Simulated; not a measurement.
Computed results, one entry a study.

A hypothetical structure for MgNiAg. The structure is trigonal, space group P3m1 (No. 156). Conventional cell: a = 2.893 Å, b = 2.893 Å, c = 6.537 Å, α = 90.00°, β = 90.00°, γ = 120.00°. Nearest to Ag lie 3 Ni at 2.73 Å and 6 Ag at 2.89 Å and 3 Mg at 2.92 Å. Nearest to Ni lie 3 Mg at 2.60 Å and 3 Ag at 2.73 Å and 6 Ni at 2.89 Å. Nearest to Mg lie 3 Ni at 2.60 Å and 6 Mg at 2.89 Å and 3 Ag at 2.92 Å. Farther neighbours are not listed. The calculation used DFT, PBE, plane-wave PAW, files of the set soft_1, scalar-relativistic, ferromagnetic start, cell and ions relaxed at zero pressure; PAW set soft_1, with cutoff 420 eV, 10×10×4 k-mesh, Fermi-Dirac occupations, smearing width 0.05 eV, collinear spin, PAW set soft 1, starting moments 0 1 0 μB. The space group, relaxed is P3m1. The conventional cell is a = 2.893, b = 2.893, c = 6.537 Å; α = 90.0°, β = 90.0°, γ = 120.0° and the volume per atom is 15.79 Å³ (guess 18.32). The total moment is 0.00 μB in the cell of 3 atoms. It took 1 run, 32 s in all on 4 threads of Arm Neoverse V1, shared host (the runs of this entry). MgNiAg relaxes to P3m1 with a = 2.893, b = 2.893 and c = 6.537 Å. The guessed volume was 16 % too large. The program's warnings: seeded moment not kept.

[Hosts, paths, dates, database ids (printed as entryN), source tags and the programs' standing remarks are cut or masked in the printed files.]
